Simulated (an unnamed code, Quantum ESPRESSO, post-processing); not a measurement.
# Charging Zn(0001), 4 layers, one monolayer of F on fcc sites, part 3 of 6

Aim: potential against charge for Zn(0001), 4 layers, one monolayer of F on fcc sites facing a metal electrode, and the capacitance that follows.

Quantum ESPRESSO 7.5; plane-wave DFT, PBE, GBRV ultrasoft pseudopotentials; geometry by the unnamed code with PAW datasets.

So far. Step 3 (Ground state: charge -0.0184 e): Gauss's law asks for a slope of 180.95 q/A = -0.543 eV/Å in the gap; the run gives -0.544. Step 4 (Self-consistent run: charge -0.0092 e): The electrode's potential over the Fermi level goes from 3.521 to 5.329 eV, the far face's from 3.917 to 3.911 eV.

## (5) Self-consistent run

q2.in reads:

```
&control
  prefix = 'q2'
  outdir = './out'
  pseudo_dir = './pseudo'
  calculation = 'scf'
  tprnfor = .true.
/
&system
  ibrav = 0
  nat = 5
  ntyp = 2
  ecutwfc = 40
  ecutrho = 200
  occupations = 'smearing'
  smearing = 'mv'
  degauss = 0.02
  assume_isolated = 'esm'
  esm_bc = 'bc3'
  tot_charge = 0.0
/
&electrons
  conv_thr = 1e-08
  mixing_beta = 0.4
  electron_maxstep = 120
  mixing_mode = 'local-TF'
  startingpot = 'file'
/
ATOMIC_SPECIES
  Zn  65.3800  zn_pbe_v1.uspp.F.UPF
  F   18.9984  f_pbe_v1.4.uspp.F.UPF
CELL_PARAMETERS angstrom
  2.66000000001928 0.00000000000000 0.00000000000000
  1.33000000000964 2.30362757408330 0.00000000000000
  0.00000000000000 0.00000000000000 25.40544000000000
ATOMIC_POSITIONS crystal
  Zn  0.666666666667 0.666666666667 -0.106471698702
  Zn  -0.000000000000 -0.000000000000 -0.009308256502
  Zn  0.666666666667 0.666666666667 0.086744930044
  Zn  -0.000000000000 -0.000000000000 0.175715513302
  F   0.333333333333 0.333333333333 0.227721320831
K_POINTS automatic
  12 12 1 0 0 0
```

Started as:

```
> cp -r out/q1.save out/q2.save
> OMP_NUM_THREADS=1 mpirun -n 4 pw.x -nk 4 -in q2.in > q2.out
```

Output:

```text
[banner, memory and clock lines left out]
Program PWSCF v.7.5 starts
[...]
Message from routine setup:
[...]
number of electrons       =        87.00
     number of Kohn-Sham states=           53
     kinetic-energy cutoff     =      40.0000  Ry
     charge density cutoff     =     200.0000  Ry
[...]
number of k points=    19  Marzari-Vanderbilt smearing, width (Ry)=  0.0200
[...]
Dense  grid:    50245 G-vectors     FFT dimensions: (  24,  24, 225)
[...]
The initial density is read from file :
[...]
negative rho (up, down):  6.018E-04 0.000E+00
     Starting wfcs are   56 randomized atomic wfcs
[...]
negative rho (up, down):  6.460E-04 0.000E+00
[...]
estimated scf accuracy    <       0.12024392 Ry
[...]
negative rho (up, down):  9.892E-04 0.000E+00
[...]
estimated scf accuracy    <       0.06454979 Ry
[...]
negative rho (up, down):  8.692E-04 0.000E+00
[...]
estimated scf accuracy    <       0.00223851 Ry
[...]
negative rho (up, down):  5.570E-04 0.000E+00
[...]
estimated scf accuracy    <       0.00127108 Ry
[...]
negative rho (up, down):  1.946E-04 0.000E+00
[...]
estimated scf accuracy    <       0.00111110 Ry
[...]
negative rho (up, down):  1.490E-04 0.000E+00
[...]
estimated scf accuracy    <       0.00024991 Ry
[...]
negative rho (up, down):  1.758E-04 0.000E+00
[...]
estimated scf accuracy    <       0.00009292 Ry
[...]
negative rho (up, down):  2.042E-04 0.000E+00
[...]
estimated scf accuracy    <       0.00003189 Ry
[...]
negative rho (up, down):  2.456E-04 0.000E+00
[...]
estimated scf accuracy    <       0.00004243 Ry
[...]
negative rho (up, down):  3.510E-04 0.000E+00
[...]
estimated scf accuracy    <       0.00000791 Ry
[...]
negative rho (up, down):  4.645E-04 0.000E+00
[...]
estimated scf accuracy    <       0.00000337 Ry
[...]
negative rho (up, down):  5.274E-04 0.000E+00
[...]
estimated scf accuracy    <       0.00000117 Ry
[...]
negative rho (up, down):  5.832E-04 0.000E+00
[...]
estimated scf accuracy    <       0.00000081 Ry
[...]
negative rho (up, down):  5.954E-04 0.000E+00
[...]
estimated scf accuracy    <       0.00000014 Ry
[...]
negative rho (up, down):  5.954E-04 0.000E+00
[...]
estimated scf accuracy    <       0.00000006 Ry
[...]
negative rho (up, down):  6.008E-04 0.000E+00
[...]
estimated scf accuracy    <       0.00000003 Ry
[...]
negative rho (up, down):  6.044E-04 0.000E+00
[...]
estimated scf accuracy    <       0.00000002 Ry
[...]
negative rho (up, down):  6.073E-04 0.000E+00
[...]
the Fermi energy is    -7.1397 ev
!    total energy              =   -1894.83214324 Ry
     estimated scf accuracy    <          3.1E-09 Ry
     smearing contrib. (-TS)   =      -0.00070096 Ry
     internal energy E=F+TS    =   -1894.83144228 Ry
[...]
one-electron contribution = -160866.28345053 Ry
     hartree contribution      =   80403.13395562 Ry
     xc contribution           =    -178.18888700 Ry
     ewald contribution        =   78746.50693963 Ry
     convergence has been achieved in  18 iterations
[...]
Total force =     0.004271     Total SCF correction =     0.000664
[...]
```

Read from the output:

- Fermi energy: -7.140 eV
- vacuum line at the lower end of the cell, over the Fermi level: 3.907 eV
- slope of the potential above: -8.87e-6 eV/Å
- vacuum line at the upper end of the cell, over the Fermi level: 7.140 eV

The run needed 18 iterations to bring the estimated error under 1e-08 Ry.

The electrode's potential over the Fermi level goes from 5.329 to 7.140 eV, the far face's from 3.911 to 3.907 eV.

## (6) Self-consistent run: charge 0.0092 e

q3.in is the input of step 5 with these lines changed:

```diff
@@ -1,3 +1,3 @@
 &control
-  prefix = 'q2'
+  prefix = 'q3'
   outdir = './out'
@@ -18,3 +18,3 @@
   esm_bc = 'bc3'
-  tot_charge = 0.0
+  tot_charge = 0.0092
 /
```

Started as:

```
> cp -r out/q2.save out/q3.save
> OMP_NUM_THREADS=1 mpirun -n 4 pw.x -nk 4 -in q3.in > q3.out
```

Output:

```text
[banner, memory and clock lines left out]
Program PWSCF v.7.5 starts
[...]
Message from routine setup:
[...]
number of electrons       =        86.99
     number of Kohn-Sham states=           52
     kinetic-energy cutoff     =      40.0000  Ry
     charge density cutoff     =     200.0000  Ry
[...]
number of k points=    19  Marzari-Vanderbilt smearing, width (Ry)=  0.0200
[...]
Dense  grid:    50245 G-vectors     FFT dimensions: (  24,  24, 225)
[...]
The initial density is read from file :
[...]
negative rho (up, down):  6.072E-04 0.000E+00
     Starting wfcs are   56 randomized atomic wfcs
[...]
negative rho (up, down):  6.490E-04 0.000E+00
[...]
estimated scf accuracy    <       0.12038141 Ry
[...]
negative rho (up, down):  1.044E-03 0.000E+00
[...]
estimated scf accuracy    <       0.06471577 Ry
[...]
negative rho (up, down):  9.731E-04 0.000E+00
[...]
estimated scf accuracy    <       0.00236649 Ry
[...]
negative rho (up, down):  5.474E-04 0.000E+00
[...]
estimated scf accuracy    <       0.00128240 Ry
[...]
negative rho (up, down):  1.699E-04 0.000E+00
[...]
estimated scf accuracy    <       0.00125916 Ry
[...]
negative rho (up, down):  1.530E-04 0.000E+00
[...]
estimated scf accuracy    <       0.00034433 Ry
[...]
negative rho (up, down):  1.694E-04 0.000E+00
[...]
estimated scf accuracy    <       0.00010892 Ry
[...]
negative rho (up, down):  1.878E-04 0.000E+00
[...]
estimated scf accuracy    <       0.00002010 Ry
[...]
negative rho (up, down):  2.734E-04 0.000E+00
[...]
estimated scf accuracy    <       0.00002559 Ry
[...]
negative rho (up, down):  3.590E-04 0.000E+00
[...]
estimated scf accuracy    <       0.00000706 Ry
[...]
negative rho (up, down):  4.656E-04 0.000E+00
[...]
estimated scf accuracy    <       0.00000215 Ry
[...]
negative rho (up, down):  5.155E-04 0.000E+00
[...]
estimated scf accuracy    <       0.00000127 Ry
[...]
negative rho (up, down):  5.751E-04 0.000E+00
[...]
estimated scf accuracy    <       0.00000042 Ry
[...]
negative rho (up, down):  5.881E-04 0.000E+00
[...]
estimated scf accuracy    <       0.00000015 Ry
[...]
negative rho (up, down):  5.980E-04 0.000E+00
[...]
estimated scf accuracy    <       0.00000009 Ry
[...]
negative rho (up, down):  6.036E-04 0.000E+00
[...]
estimated scf accuracy    <       0.00000003 Ry
[...]
negative rho (up, down):  6.119E-04 0.000E+00
[...]
the Fermi energy is    -8.9550 ev
!    total energy              =   -1894.82669966 Ry
     estimated scf accuracy    <          9.6E-09 Ry
     smearing contrib. (-TS)   =      -0.00073237 Ry
     internal energy E=F+TS    =   -1894.82596729 Ry
[...]
one-electron contribution = -160854.74462394 Ry
     hartree contribution      =   80391.59238809 Ry
     xc contribution           =    -178.18067107 Ry
     ewald contribution        =   78746.50693963 Ry
     convergence has been achieved in  17 iterations
[...]
Total force =     0.003324     Total SCF correction =     0.000772
[...]
```

This step gave:

* Fermi energy: -8.955 eV
* vacuum line at the lower end of the cell, over the Fermi level: 3.904 eV
* slope of the potential above: 0.2719 eV/Å
* vacuum line at the upper end of the cell, over the Fermi level: 8.955 eV

The electrode's potential over the Fermi level goes from 7.140 to 8.955 eV, the far face's from 3.907 to 3.904 eV.

## (7) Self-consistent run: charge 0.0184 e

q4.in is the input of step 6 with these lines changed:

```diff
@@ -1,3 +1,3 @@
 &control
-  prefix = 'q3'
+  prefix = 'q4'
   outdir = './out'
@@ -18,3 +18,3 @@
   esm_bc = 'bc3'
-  tot_charge = 0.0092
+  tot_charge = 0.0184
 /
```

Started as:

```
> cp -r out/q3.save out/q4.save
> OMP_NUM_THREADS=1 mpirun -n 4 pw.x -nk 4 -in q4.in > q4.out
```

Output:

```text
[banner, memory and clock lines left out]
Program PWSCF v.7.5 starts
[...]
Message from routine setup:
[...]
number of electrons       =        86.98
     number of Kohn-Sham states=           52
     kinetic-energy cutoff     =      40.0000  Ry
     charge density cutoff     =     200.0000  Ry
[...]
number of k points=    19  Marzari-Vanderbilt smearing, width (Ry)=  0.0200
[...]
Dense  grid:    50245 G-vectors     FFT dimensions: (  24,  24, 225)
[...]
The initial density is read from file :
[...]
negative rho (up, down):  6.119E-04 0.000E+00
     Starting wfcs are   56 randomized atomic wfcs
[...]
negative rho (up, down):  6.553E-04 0.000E+00
[...]
estimated scf accuracy    <       0.12072140 Ry
[...]
negative rho (up, down):  1.065E-03 0.000E+00
[...]
estimated scf accuracy    <       0.06504941 Ry
[...]
negative rho (up, down):  9.514E-04 0.000E+00
[...]
estimated scf accuracy    <       0.00233098 Ry
[...]
negative rho (up, down):  5.061E-04 0.000E+00
[...]
estimated scf accuracy    <       0.00129300 Ry
[...]
negative rho (up, down):  1.415E-04 0.000E+00
[...]
estimated scf accuracy    <       0.00125395 Ry
[...]
negative rho (up, down):  1.212E-04 0.000E+00
[...]
estimated scf accuracy    <       0.00036450 Ry
[...]
negative rho (up, down):  1.576E-04 0.000E+00
[...]
estimated scf accuracy    <       0.00008982 Ry
[...]
negative rho (up, down):  1.784E-04 0.000E+00
[...]
estimated scf accuracy    <       0.00001918 Ry
[...]
negative rho (up, down):  2.521E-04 0.000E+00
[...]
estimated scf accuracy    <       0.00002874 Ry
[...]
negative rho (up, down):  3.511E-04 0.000E+00
[...]
estimated scf accuracy    <       0.00000851 Ry
[...]
negative rho (up, down):  4.817E-04 0.000E+00
[...]
estimated scf accuracy    <       0.00000225 Ry
[...]
negative rho (up, down):  5.516E-04 0.000E+00
[...]
estimated scf accuracy    <       0.00000066 Ry
[...]
negative rho (up, down):  5.975E-04 0.000E+00
[...]
estimated scf accuracy    <       0.00000022 Ry
[...]
negative rho (up, down):  5.971E-04 0.000E+00
[...]
estimated scf accuracy    <       0.00000008 Ry
[...]
negative rho (up, down):  6.115E-04 0.000E+00
[...]
estimated scf accuracy    <       0.00000006 Ry
[...]
negative rho (up, down):  6.161E-04 0.000E+00
[...]
the Fermi energy is   -10.7710 ev
!    total energy              =   -1894.82002874 Ry
     estimated scf accuracy    <          8.2E-09 Ry
     smearing contrib. (-TS)   =      -0.00076345 Ry
     internal energy E=F+TS    =   -1894.81926529 Ry
[...]
one-electron contribution = -160843.18709295 Ry
     hartree contribution      =   80380.03305998 Ry
     xc contribution           =    -178.17217195 Ry
     ewald contribution        =   78746.50693963 Ry
     convergence has been achieved in  16 iterations
[...]
Total force =     0.006946     Total SCF correction =     0.000758
[...]
```

Numbers from this step:

```
Fermi energy                                                   : -10.77 eV
vacuum line at the lower end of the cell, over the Fermi level : 3.900 eV
slope of the potential above                                   : 0.5438 eV/Å
vacuum line at the upper end of the cell, over the Fermi level : 10.77 eV
```

The electrode's potential over the Fermi level goes from 8.955 to 10.771 eV, the far face's from 3.904 to 3.900 eV.

## (8) SCF with pw.x: charge 0.0368 e

q5.in is the input of step 7 with these lines changed:

```diff
@@ -1,3 +1,3 @@
 &control
-  prefix = 'q4'
+  prefix = 'q5'
   outdir = './out'
@@ -18,3 +18,3 @@
   esm_bc = 'bc3'
-  tot_charge = 0.0184
+  tot_charge = 0.0368
 /
```

Started as:

```
> cp -r out/q4.save out/q5.save
> OMP_NUM_THREADS=1 mpirun -n 4 pw.x -nk 4 -in q5.in > q5.out
```

Output:

```text
[banner, memory and clock lines left out]
Program PWSCF v.7.5 starts
[...]
Message from routine setup:
[...]
number of electrons       =        86.96
     number of Kohn-Sham states=           52
     kinetic-energy cutoff     =      40.0000  Ry
     charge density cutoff     =     200.0000  Ry
[...]
number of k points=    19  Marzari-Vanderbilt smearing, width (Ry)=  0.0200
[...]
Dense  grid:    50245 G-vectors     FFT dimensions: (  24,  24, 225)
[...]
The initial density is read from file :
[...]
negative rho (up, down):  6.160E-04 0.000E+00
     Starting wfcs are   56 randomized atomic wfcs
[...]
negative rho (up, down):  7.421E-04 0.000E+00
[...]
estimated scf accuracy    <       0.51344802 Ry
[...]
negative rho (up, down):  2.236E-03 0.000E+00
[...]
estimated scf accuracy    <       0.27308153 Ry
[...]
negative rho (up, down):  2.181E-03 0.000E+00
[...]
estimated scf accuracy    <       0.00922179 Ry
[...]
negative rho (up, down):  1.282E-03 0.000E+00
[...]
estimated scf accuracy    <       0.00467767 Ry
[...]
negative rho (up, down):  3.157E-04 0.000E+00
[...]
estimated scf accuracy    <       0.00289022 Ry
[...]
negative rho (up, down):  5.553E-05 0.000E+00
[...]
estimated scf accuracy    <       0.00091806 Ry
[...]
negative rho (up, down):  2.662E-05 0.000E+00
[...]
estimated scf accuracy    <       0.00050386 Ry
[...]
negative rho (up, down):  9.211E-05 0.000E+00
[...]
estimated scf accuracy    <       0.00021288 Ry
[...]
negative rho (up, down):  1.026E-04 0.000E+00
[...]
estimated scf accuracy    <       0.00006810 Ry
[...]
negative rho (up, down):  9.815E-05 0.000E+00
[...]
estimated scf accuracy    <       0.00006145 Ry
[...]
negative rho (up, down):  1.985E-04 0.000E+00
[...]
estimated scf accuracy    <       0.00002493 Ry
[...]
negative rho (up, down):  2.694E-04 0.000E+00
[...]
estimated scf accuracy    <       0.00001840 Ry
[...]
negative rho (up, down):  4.957E-04 0.000E+00
[...]
estimated scf accuracy    <       0.00000848 Ry
[...]
negative rho (up, down):  5.205E-04 0.000E+00
[...]
estimated scf accuracy    <       0.00000911 Ry
[...]
negative rho (up, down):  5.868E-04 0.000E+00
[...]
estimated scf accuracy    <       0.00000240 Ry
[...]
negative rho (up, down):  6.180E-04 0.000E+00
[...]
estimated scf accuracy    <       0.00000098 Ry
[...]
negative rho (up, down):  6.080E-04 0.000E+00
[...]
estimated scf accuracy    <       0.00000005 Ry
[...]
negative rho (up, down):  6.134E-04 0.000E+00
[...]
estimated scf accuracy    <       0.00000002 Ry
[...]
negative rho (up, down):  6.236E-04 0.000E+00
[...]
the Fermi energy is   -14.4102 ev
!    total energy              =   -1894.80299845 Ry
     estimated scf accuracy    <          9.2E-09 Ry
     smearing contrib. (-TS)   =      -0.00082534 Ry
     internal energy E=F+TS    =   -1894.80217311 Ry
[...]
one-electron contribution = -160820.02526112 Ry
     hartree contribution      =   80356.87104016 Ry
     xc contribution           =    -178.15489178 Ry
     ewald contribution        =   78746.50693963 Ry
     convergence has been achieved in  19 iterations
[...]
Total force =     0.015497     Total SCF correction =     0.000283
[...]
```

Numbers from this step:

| Quantity | Value |
| --- | --- |
| Fermi energy | -14.41 eV |
| vacuum line at the lower end of the cell, over the Fermi level | 3.895 eV |
| slope of the potential above | 1.088 eV/Å |
| vacuum line at the upper end of the cell, over the Fermi level | 14.41 eV |

The electrode's potential over the Fermi level goes from 10.771 to 14.411 eV, the far face's from 3.900 to 3.895 eV.

Gauss's law asks for a slope of 180.95 q/A = 1.087 eV/Å in the gap; the run gives 1.088.

Each curve counts from the Fermi level of its own run.

The potential energy (potential at -0.0184 e) oscillates, so the rows of the table below give means over windows of 2 Å about each position, cut where the curve ends. Its maxima inside the range that stand out by 2 % of the span (Å: eV): -1.5: 0.481, 1.0: 0.325, 3.4: -0.451, 5.3: -4.35, 7.1: 6.41. Its minima: -2.7: -15.2, -0.2: -15.6, 2.3: -15.6, 4.5: -15.9, 5.8: -7.91.

The runs together. Potential energy against z; means over each step:

| z (Å) | potential at -0.0184 e (eV) | potential at -0.0092 e (eV) | potential at 0 e (eV) | potential at 0.0092 e (eV) | potential at 0.0184 e (eV) | potential at 0.0368 e (eV) |
| --- | --- | --- | --- | --- | --- | --- |
| -12 | 3.92 | 3.91 | 3.91 | 3.90 | 3.90 | 3.90 |
| -10 | 3.92 | 3.91 | 3.91 | 3.90 | 3.90 | 3.90 |
| -8 | 3.92 | 3.91 | 3.91 | 3.90 | 3.90 | 3.89 |
| -6 | 3.89 | 3.89 | 3.88 | 3.88 | 3.87 | 3.87 |
| -4 | -0.00516 | -0.00943 | -0.0113 | -0.0116 | -0.0134 | -0.0141 |
| -2 | -6.36 | -6.36 | -6.37 | -6.36 | -6.37 | -6.37 |
| 0 | -8.26 | -8.26 | -8.26 | -8.26 | -8.26 | -8.26 |
| 2 | -8.36 | -8.37 | -8.37 | -8.37 | -8.38 | -8.38 |
| 4 | -8.15 | -8.14 | -8.13 | -8.12 | -8.12 | -8.10 |
| 6 | -1.26 | -1.14 | -1.02 | -0.904 | -0.784 | -0.545 |
| 8 | 6.05 | 6.58 | 7.11 | 7.65 | 8.19 | 9.28 |
| 10 | 4.99 | 6.06 | 7.14 | 8.22 | 9.30 | 11.5 |
| 12 | 4.00 | 5.57 | 7.14 | 8.72 | 10.3 | 13.5 |

## (9) Potential against charge, and the capacitance

This step gave:

```
mean capacitance (straight-line fit) : 1.325 μF/cm²
effective gap ε₀/C                   : 6.681 Å
```

Table of electrode's potential less the Fermi level by charge of the slab:

| charge of the slab (1e13 e/cm²) | electrode's potential less the Fermi level (eV) |
| --- | --- |
| -3.00 | 3.52 |
| -1.50 | 5.33 |
| 0.00 | 7.14 |
| 1.50 | 8.96 |
| 3.00 | 10.8 |
| 6.01 | 14.4 |

The differential capacitance by charge of the slab:

| charge of the slab (1e13 e/cm²) | differential capacitance (μF/cm²) |
| --- | --- |
| -2.25 | 1.33 |
| -0.75 | 1.33 |
| 0.75 | 1.33 |
| 2.25 | 1.32 |
| 4.50 | 1.32 |

[end of part 3 of 6]

[Logs are printed without paths, hosts, clocks, repeated set-up lines and the standing remarks that a program may print on its own settings, such as how far it seeks lower states.]

[Hosts, paths, dates, database ids (printed as entryN), source tags and the programs' standing remarks are cut or masked in the printed files.]

[Maps of the electrostatic potential energy from the unnamed code leave out the sawtooth potential of an applied field or a dipole correction, so their vacuum need not be flat; planar profiles and work functions include it.]
